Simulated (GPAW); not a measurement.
**Work function of 1T-SnI2 monolayer at several levels**

How far do functional and basis move the work function of 1T-SnI2 monolayer? Where a layer proves gapped, the work function hangs on where the smearing puts the Fermi level, and the band edges take its place.

Main program and level: GPAW 26.7.0; GPAW, PAW setups; layer in a repeated cell with vacuum, relaxation of atoms and in-plane cell, in the first sound run; inputs show where later runs differ.

### 1. The starting structure

The cell holds 3 atoms: 2 I and 1 Sn. Cell: a = 4.590 Å, b = 4.590 Å, c = 19.789 Å, α = 90.0°, β = 90.0°, γ = 120.0°. Vacuum lies along c.

### 2. Relaxation

Forces are removed first; all later runs use this geometry.

run.py

```python
import json
import numpy as np
from ase import Atoms
from ase.filters import FrechetCellFilter
from ase.optimize import BFGS
from gpaw import GPAW, PW

slab = Atoms(
    ['I', 'Sn', 'I'],
    positions=[
        [2.29500, 1.32502, 9.00000],
        [0.00000, 0.00000, 9.89443],
        [-0.00000, 2.65004, 10.78885]],
    cell=[[4.59, 0.0, 0.0], [-2.295, 3.97506, 0.0], [0.0, 0.0, 19.7889]],
    pbc=[True, True, True])

slab.calc = GPAW(mode=PW(600), xc='PBE', kpts={'size': (9, 9, 1), 'gamma': True},
                 occupations={'name': 'fermi-dirac', 'width': 0.05}, nbands='200%',
                 convergence={'density': 1e-05}, maxiter=200,
                 symmetry={'tolerance': 1e-3}, txt='slab.txt')
result = {}
# The in-plane cell is free; stress needs a cell that repeats along all three vectors
path = []
opt = BFGS(FrechetCellFilter(slab, mask=[1, 1, 0, 0, 0, 1]), maxstep=0.2)
opt.attach(lambda: path.append((slab.get_potential_energy(), slab.positions.tolist(), slab.get_forces().tolist())))
result['relaxed'] = bool(opt.run(fmax=0.02, steps=45))
result['path'] = path
result['cell'] = slab.cell.tolist()
print('in-plane lattice', slab.cell.cellpar().round(4)[[0, 1, 5]])
energy = slab.get_potential_energy()
fermi = slab.calc.get_fermi_level()
v = slab.calc.get_electrostatic_potential().mean((0, 1)) - fermi
n = slab.calc.get_pseudo_density().mean((0, 1))
L = slab.cell[2, 2]
z = np.arange(len(v)) * L / len(v)
low, high = slab.positions[:, 2].min(), slab.positions[:, 2].max()
below, above = np.interp([low - 6.8, high + 6.8], z, v)
slopes = [np.interp(x, z, np.gradient(v, z)) for x in (low - 6.8, high + 6.8)]
eps = np.array([[slab.calc.get_eigenvalues(k, s) for k in range(len(slab.calc.get_ibz_k_points()))]
                for s in range(slab.calc.get_number_of_spins())]) - fermi
top, bottom = eps[eps < 0].max(), eps[eps > 0].min()
dipole = slab.get_dipole_moment()[2]
print(f'energy {energy:.4f} eV, Fermi level {fermi:.4f} eV, dipole {dipole:.5f} e A')
print(f'potential 6.8 A off the faces, from the Fermi level: lower {below:.4f} eV, upper {above:.4f} eV')
print(f'slope of the potential there: lower {slopes[0]:.5f}, upper {slopes[1]:.5f} eV/A')
print(f'nearest levels on the mesh: {top:.4f} and {bottom:.4f} eV')
print('magnetic moment', round(slab.get_magnetic_moment(), 3))
result.update(energy=energy, fermi=fermi, dipole=dipole, below=below, above=above, slopes=slopes, edges=[top, bottom],
              z=z.tolist(), v=v.tolist(), n=n.tolist(), positions=slab.positions.tolist(),
              forces=slab.get_forces(apply_constraint=False).tolist(), moments=slab.get_magnetic_moments().tolist())
json.dump(result, open('result.json', 'w'))
```

Run with:

```console
> OMP_NUM_THREADS=1 OPENBLAS_NUM_THREADS=1 python run.py
```

Log:

```text
Step          Energy          fmax
BFGS:    0       -4.893326        6.418583
BFGS:    1       -6.311527        4.300552
BFGS:    2       -7.860285        1.213906
BFGS:    3       -8.098187        0.682780
BFGS:    4       -8.144793        0.452801
BFGS:    5       -8.157149        0.374490
BFGS:    6       -8.180907        0.530078
BFGS:    7       -8.233450        0.743915
BFGS:    8       -8.324516        0.922839
BFGS:    9       -8.426203        0.884959
BFGS:   10       -8.558910        0.560247
BFGS:   11       -8.636037        0.016970
in-plane lattice [  4.5624   4.5624 120.    ]
energy -8.6360 eV, Fermi level -1.9444 eV, dipole -0.00047 e A
potential 6.8 A off the faces, from the Fermi level: lower 4.9041 eV, upper 4.9049 eV
slope of the potential there: lower -0.00033, upper -0.00030 eV/A
nearest levels on the mesh: -1.0865 and 0.9683 eV
magnetic moment 0.0
```

Elapsed: 9.6 min, on 1 thread of INTEL XEON PLATINUM 8581C at 2.10GHz (Emerald Rapids), shared host; peak memory 0.66 GiB.

Numbers from this step:

```yaml
dipole_along_the_normal: -4.67e-4 e·Å
levels_nearest_the_fermi_level_on_the_mesh: -1.086, 0.9683 eV from the Fermi level
```

Electrostatic potential energy of an electron (without an applied field's), less the Fermi level, planar mean against z:

z (Å), electrostatic potential energy of an electron (without an applied field's), less the Fermi level, planar mean (eV) and a bar from the least value:
```
      0.0        4.9 ##############################
      0.5        4.9 ##############################
      1.0        4.9 ##############################
      1.5        4.9 ##############################
      2.0        4.9 ##############################
      2.5        4.9 ##############################
      3.0        4.9 ##############################
      3.5        4.9 ##############################
      4.0        4.9 ##############################
      4.5        4.9 ##############################
      5.0        4.9 ##############################
      5.5        4.9 ##############################
      6.0        4.8 ##############################
      6.5        4.4 #############################
      7.0        2.9 ##########################
      7.5       -2.9 ###############
      8.0      -11.3 
      8.5       -5.6 ##########
      9.0       -1.4 ##################
      9.5       -5.8 ##########
     10.0       -9.3 ####
     10.5       -3.1 ###############
     11.0       -2.0 #################
     11.5       -9.3 ####
     12.0       -8.7 #####
     12.5        0.3 #####################
     13.0        3.8 ############################
     13.5        4.7 ##############################
     14.0        4.8 ##############################
     14.5        4.9 ##############################
     15.0        4.9 ##############################
     15.5        4.9 ##############################
     16.0        4.9 ##############################
     16.5        4.9 ##############################
     17.0        4.9 ##############################
     17.5        4.9 ##############################
     18.0        4.9 ##############################
     18.5        4.9 ##############################
     19.0        4.9 ##############################
     19.5        4.9 ##############################
```

Pseudo valence density, planar mean against z:

| z (Å) | pseudo valence density, planar mean (e/Å³) |
| --- | --- |
| 0.00 | 0 |
| 0.53 | 0 |
| 1.06 | 0 |
| 1.59 | 0 |
| 2.12 | 0 |
| 2.65 | 0 |
| 3.18 | 1.4e-6 |
| 3.71 | 5.7e-6 |
| 4.24 | 2.8e-5 |
| 4.77 | 1.4e-4 |
| 5.30 | 6.5e-4 |
| 5.83 | 0.00314 |
| 6.36 | 0.0151 |
| 6.89 | 0.0672 |
| 7.42 | 0.200 |
| 7.95 | 0.115 |
| 8.48 | 0.239 |
| 9.01 | 0.204 |
| 9.54 | 0.457 |
| 10.07 | 0.686 |
| 10.60 | 0.220 |
| 11.13 | 0.241 |
| 11.66 | 0.119 |
| 12.19 | 0.214 |
| 12.72 | 0.105 |
| 13.25 | 0.0253 |
| 13.78 | 0.00531 |
| 14.31 | 0.00110 |
| 14.84 | 2.3e-4 |
| 15.37 | 4.7e-5 |
| 15.90 | 1.0e-5 |
| 16.43 | 1.9e-6 |
| 16.96 | 0 |
| 17.49 | 0 |
| 18.02 | 0 |
| 18.55 | 0 |
| 19.08 | 0 |
| 19.61 | 0 |

The relaxation lowered the energy of the cell by 3.74 eV (energies extrapolated to zero smearing; the optimiser's log prints free energies). The largest force left on a free atom is 0.0087 eV/Å.

### 3. The slab's potential

The work function is the vacuum plateau of the electrostatic potential less the Fermi level; a dipole layer lets the two faces have plateaus of their own.

This step: GPAW, PAW setups; slab in vacuum (GPAW 26.7.0).

The cell differs from the one that the last finished run ended in (c 19.789 → 21.709 Å).

Changes to run.py since step 2:

```diff
@@ -3,4 +3,2 @@
 from ase import Atoms
-from ase.filters import FrechetCellFilter
-from ase.optimize import BFGS
 from gpaw import GPAW, PW
@@ -10,21 +8,14 @@
     positions=[
-        [2.29500, 1.32502, 9.00000],
-        [0.00000, 0.00000, 9.89443],
-        [-0.00000, 2.65004, 10.78885]],
-    cell=[[4.59, 0.0, 0.0], [-2.295, 3.97506, 0.0], [0.0, 0.0, 19.7889]],
-    pbc=[True, True, True])
+        [2.28119, 1.31705, 9.00000],
+        [0.00000, 0.00000, 10.85445],
+        [-0.00000, 2.63409, 12.70888]],
+    cell=[[4.56238, 0.0, 0.0], [-2.28119, 3.95114, 0.0], [0.0, 0.0, 21.7089]],
+    pbc=[True, True, False])
 
-slab.calc = GPAW(mode=PW(600), xc='PBE', kpts={'size': (9, 9, 1), 'gamma': True},
+slab.calc = GPAW(mode=PW(400), xc='PBE', kpts={'size': (9, 9, 1), 'gamma': True},
                  occupations={'name': 'fermi-dirac', 'width': 0.05}, nbands='200%',
                  convergence={'density': 1e-05}, maxiter=200,
+                 poissonsolver={'dipolelayer': 'xy'},
                  symmetry={'tolerance': 1e-3}, txt='slab.txt')
 result = {}
-# The in-plane cell is free; stress needs a cell that repeats along all three vectors
-path = []
-opt = BFGS(FrechetCellFilter(slab, mask=[1, 1, 0, 0, 0, 1]), maxstep=0.2)
-opt.attach(lambda: path.append((slab.get_potential_energy(), slab.positions.tolist(), slab.get_forces().tolist())))
-result['relaxed'] = bool(opt.run(fmax=0.02, steps=45))
-result['path'] = path
-result['cell'] = slab.cell.tolist()
-print('in-plane lattice', slab.cell.cellpar().round(4)[[0, 1, 5]])
 energy = slab.get_potential_energy()
```

Log:

```text
energy -8.5149 eV, Fermi level -2.1830 eV, dipole -0.00002 e A
potential 6.8 A off the faces, from the Fermi level: lower 4.8807 eV, upper 4.8826 eV
slope of the potential there: lower -0.00004, upper 0.00004 eV/A
nearest levels on the mesh: -1.1113 and 0.9455 eV
magnetic moment 0.0
```

Wall time 25 s (1 thread); peak memory 0.27 GiB.

This step gave:

| Item | Value |
| --- | --- |
| dipole along the normal | -1.97e-5 e·Å |
| levels nearest the Fermi level on the mesh | -1.111, 0.9455 eV from the Fermi level |
| upper work function | 4.883 eV |
| lower work function | 4.881 eV |
| upper ionisation energy | 5.994 eV |

The electrostatic potential energy of an electron (without an applied field's), less the Fermi level, planar mean by z:

| z (Å) | electrostatic potential energy of an electron (without an applied field's), less the Fermi level, planar mean (eV) |
| --- | --- |
| 0 | 4.88 |
| 1 | 4.88 |
| 2 | 4.88 |
| 3 | 4.88 |
| 4 | 4.88 |
| 5 | 4.88 |
| 6 | 4.87 |
| 7 | 4.76 |
| 8 | 2.57 |
| 9 | -11.5 |
| 10 | -1.48 |
| 11 | -8.95 |
| 12 | -2.36 |
| 13 | -7.95 |
| 14 | 3.89 |
| 15 | 4.83 |
| 16 | 4.88 |
| 17 | 4.88 |
| 18 | 4.88 |
| 19 | 4.88 |
| 20 | 4.88 |
| 21 | 4.88 |

The pseudo valence density, planar mean oscillates, so the rows of the table below give means over windows of 1 Å about each position, cut where the curve ends. Its maxima inside the range that stand out by 2 % of the span (Å: e/Å³): 8.5: 0.214, 9.5: 0.246, 11.0: 0.759, 12.2: 0.246, 13.2: 0.214. Its minima: 8.9: 0.120, 9.9: 0.206, 11.8: 0.206, 12.8: 0.120.

The pseudo valence density, planar mean by z; means over each step:

| z (Å) | pseudo valence density, planar mean (e/Å³) |
| --- | --- |
| 5 | 2.4e-5 |
| 6 | 4.6e-4 |
| 7 | 0.00879 |
| 8 | 0.109 |
| 9 | 0.171 |
| 10 | 0.259 |
| 11 | 0.555 |
| 12 | 0.220 |
| 13 | 0.165 |
| 14 | 0.0608 |
| 15 | 0.00365 |
| 16 | 1.9e-4 |
| 17 | 9.9e-6 |

The layer is gapped, so the Fermi level lies somewhere inside the gap, set by smearing and numerics, and these work functions are no property of the material; the band edges below the vacuum level are. The potential is flat to 3.7e-5 eV/Å where it is read, so the vacuum is wide enough.

### 4. Self-consistent run: xc = "vdW-DF2"

The same geometry under vdW-DF2, to see how far the functional moves the levels against the vacuum (the van der Waals functionals take revPBE setups).

Changes to run.py since step 3:

```diff
@@ -14,3 +14,3 @@
 
-slab.calc = GPAW(mode=PW(400), xc='PBE', kpts={'size': (9, 9, 1), 'gamma': True},
+slab.calc = GPAW(mode=PW(400), xc='vdW-DF2', kpts={'size': (9, 9, 1), 'gamma': True},
                  occupations={'name': 'fermi-dirac', 'width': 0.05}, nbands='200%',
```

Log:

```text
energy -318.0581 eV, Fermi level -2.4224 eV, dipole -0.00002 e A
potential 6.8 A off the faces, from the Fermi level: lower 5.2205 eV, upper 5.2225 eV
slope of the potential there: lower -0.00004, upper 0.00004 eV/A
nearest levels on the mesh: -1.1346 and 0.9443 eV
magnetic moment 0.0
```

The job ended after 39 s (1 thread; peak memory 0.57 GiB).

This step gave:

```
dipole along the normal                    : -2.03e-5 e·Å
levels nearest the Fermi level on the mesh : -1.135, 0.9443 eV from the Fermi level
upper work function                        : 5.222 eV
lower work function                        : 5.221 eV
upper ionisation energy                    : 6.357 eV
```

The electrostatic potential energy of an electron (without an applied field's), less the Fermi level, planar mean by z:

| z (Å) | electrostatic potential energy of an electron (without an applied field's), less the Fermi level, planar mean (eV) |
| --- | --- |
| 0 | 5.22 |
| 1 | 5.22 |
| 2 | 5.22 |
| 3 | 5.22 |
| 4 | 5.22 |
| 5 | 5.22 |
| 6 | 5.21 |
| 7 | 5.07 |
| 8 | 2.76 |
| 9 | -11.4 |
| 10 | -1.58 |
| 11 | -9.06 |
| 12 | -2.43 |
| 13 | -7.88 |
| 14 | 4.13 |
| 15 | 5.16 |
| 16 | 5.22 |
| 17 | 5.22 |
| 18 | 5.22 |
| 19 | 5.22 |
| 20 | 5.22 |
| 21 | 5.22 |

The pseudo valence density, planar mean oscillates, so the rows of the table below give means over windows of 1 Å about each position, cut where the curve ends. Its maxima inside the range that stand out by 2 % of the span (Å: e/Å³): 8.5: 0.214, 9.5: 0.245, 11.0: 0.759, 12.2: 0.245, 13.2: 0.214. Its minima: 8.9: 0.119, 9.9: 0.205, 11.8: 0.205, 12.8: 0.119.

Table of pseudo valence density, planar mean by z; means over each step:

| z (Å) | pseudo valence density, planar mean (e/Å³) |
| --- | --- |
| 5 | 3.2e-5 |
| 6 | 5.6e-4 |
| 7 | 0.00941 |
| 8 | 0.109 |
| 9 | 0.171 |
| 10 | 0.259 |
| 11 | 0.555 |
| 12 | 0.219 |
| 13 | 0.165 |
| 14 | 0.0612 |
| 15 | 0.00407 |
| 16 | 2.3e-4 |
| 17 | 1.5e-5 |

Force by atom:

| atom | x (eV/Å) | y (eV/Å) | z (eV/Å) | size |
| --- | --- | --- | --- | --- |
| I1 | 0.000 | 0.000 | -0.489 | 0.489 |
| Sn2 | 0.000 | 0.000 | 0.000 | 0.000 |
| I3 | 0.000 | 0.000 | 0.489 | 0.489 |

The highest filled level lies 1.13 eV under the Fermi level, so the ionisation energy from the upper face is 5.222 + 1.13 = 6.357 eV, against 5.994 eV in the base run.

### 5. OptPBE vdW: xc = "optPBE-vdW"

The same geometry under optPBE-vdW, to see how far the functional moves the levels against the vacuum (the van der Waals functionals take revPBE setups).

Changes to run.py since step 4:

```diff
@@ -14,3 +14,3 @@
 
-slab.calc = GPAW(mode=PW(400), xc='vdW-DF2', kpts={'size': (9, 9, 1), 'gamma': True},
+slab.calc = GPAW(mode=PW(400), xc='optPBE-vdW', kpts={'size': (9, 9, 1), 'gamma': True},
                  occupations={'name': 'fermi-dirac', 'width': 0.05}, nbands='200%',
```

Log:

```text
energy -53.8230 eV, Fermi level -2.3151 eV, dipole -0.00002 e A
potential 6.8 A off the faces, from the Fermi level: lower 5.0630 eV, upper 5.0650 eV
slope of the potential there: lower -0.00004, upper 0.00004 eV/A
nearest levels on the mesh: -1.1401 and 0.9793 eV
magnetic moment 0.0
```

Wall time 39 s (1 thread); peak memory 0.57 GiB.

Numbers from this step:

- dipole along the normal: -2.02e-5 e·Å
- levels nearest the Fermi level on the mesh: -1.140, 0.9793 eV from the Fermi level
- upper work function: 5.065 eV
- lower work function: 5.063 eV
- upper ionisation energy: 6.205 eV

Electrostatic potential energy of an electron (without an applied field's), less the Fermi level, planar mean against z:

| z (Å) | electrostatic potential energy of an electron (without an applied field's), less the Fermi level, planar mean (eV) |
| --- | --- |
| 0 | 5.06 |
| 1 | 5.06 |
| 2 | 5.06 |
| 3 | 5.06 |
| 4 | 5.06 |
| 5 | 5.06 |
| 6 | 5.05 |
| 7 | 4.92 |
| 8 | 2.67 |
| 9 | -11.4 |
| 10 | -1.52 |
| 11 | -8.99 |
| 12 | -2.38 |
| 13 | -7.90 |
| 14 | 4.01 |
| 15 | 5.00 |
| 16 | 5.06 |
| 17 | 5.06 |
| 18 | 5.06 |
| 19 | 5.06 |
| 20 | 5.07 |
| 21 | 5.07 |

The highest filled level lies 1.14 eV under the Fermi level, so the ionisation energy from the upper face is 5.065 + 1.14 = 6.205 eV, against 5.994 eV in the base run.

### 6. Self-consistent run: xc = "revPBE"

The same geometry under revPBE, to see how far the functional moves the levels against the vacuum.

Changes to run.py since step 5:

```diff
@@ -14,3 +14,3 @@
 
-slab.calc = GPAW(mode=PW(400), xc='optPBE-vdW', kpts={'size': (9, 9, 1), 'gamma': True},
+slab.calc = GPAW(mode=PW(400), xc='revPBE', kpts={'size': (9, 9, 1), 'gamma': True},
                  occupations={'name': 'fermi-dirac', 'width': 0.05}, nbands='200%',
```

Log:

```text
energy -7.8535 eV, Fermi level -2.0377 eV, dipole -0.00002 e A
potential 6.8 A off the faces, from the Fermi level: lower 4.7344 eV, upper 4.7363 eV
slope of the potential there: lower -0.00004, upper 0.00004 eV/A
nearest levels on the mesh: -1.1723 and 0.9570 eV
magnetic moment 0.0
```

Run time: 27 s. Hardware: 1 thread; peak memory 0.28 GiB.

This step gave:

* levels nearest the Fermi level on the mesh: -1.172, 0.9570 eV from the Fermi level
* upper work function: 4.736 eV
* lower work function: 4.734 eV
* upper ionisation energy: 5.909 eV

Electrostatic potential energy of an electron (without an applied field's), less the Fermi level, planar mean against z:

| z (Å) | electrostatic potential energy of an electron (without an applied field's), less the Fermi level, planar mean (eV) |
| --- | --- |
| 0 | 4.74 |
| 1 | 4.73 |
| 2 | 4.73 |
| 3 | 4.73 |
| 4 | 4.73 |
| 5 | 4.73 |
| 6 | 4.73 |
| 7 | 4.61 |
| 8 | 2.44 |
| 9 | -11.6 |
| 10 | -1.64 |
| 11 | -9.11 |
| 12 | -2.51 |
| 13 | -8.08 |
| 14 | 3.75 |
| 15 | 4.68 |
| 16 | 4.73 |
| 17 | 4.74 |
| 18 | 4.74 |
| 19 | 4.74 |
| 20 | 4.74 |
| 21 | 4.74 |

The highest filled level lies 1.17 eV under the Fermi level, so the ionisation energy from the upper face is 4.736 + 1.17 = 5.909 eV, against 5.994 eV in the base run.

### 7. Self-consistent run: xc = "RPBE"

The same geometry under RPBE, to see how far the functional moves the levels against the vacuum.

Changes to run.py since step 6:

```diff
@@ -14,3 +14,3 @@
 
-slab.calc = GPAW(mode=PW(400), xc='revPBE', kpts={'size': (9, 9, 1), 'gamma': True},
+slab.calc = GPAW(mode=PW(400), xc='RPBE', kpts={'size': (9, 9, 1), 'gamma': True},
                  occupations={'name': 'fermi-dirac', 'width': 0.05}, nbands='200%',
```

Log:

```text
energy -7.7980 eV, Fermi level -2.0240 eV, dipole -0.00002 e A
potential 6.8 A off the faces, from the Fermi level: lower 4.7305 eV, upper 4.7324 eV
slope of the potential there: lower -0.00004, upper 0.00004 eV/A
nearest levels on the mesh: -1.1789 and 0.9685 eV
magnetic moment 0.0
```

Run time: 28 s. Hardware: 1 thread; peak memory 0.28 GiB.

This step gave:

```yaml
dipole_along_the_normal: -2.04e-5 e·Å
levels_nearest_the_fermi_level_on_the_mesh: -1.179, 0.9685 eV from the Fermi level
upper_work_function: 4.732 eV
lower_work_function: 4.730 eV
upper_ionisation_energy: 5.911 eV
```

The highest filled level lies 1.18 eV under the Fermi level, so the ionisation energy from the upper face is 4.732 + 1.18 = 5.911 eV, against 5.994 eV in the base run.

(Continued in part 2 of 2.)

[Logs are printed without paths, hosts, clocks, repeated set-up lines and the standing remarks that a program may print on its own settings, such as how far it seeks lower states.]

[Hosts, paths, dates, database ids (printed as entryN), source tags and the programs' standing remarks are cut or masked in the printed files.]
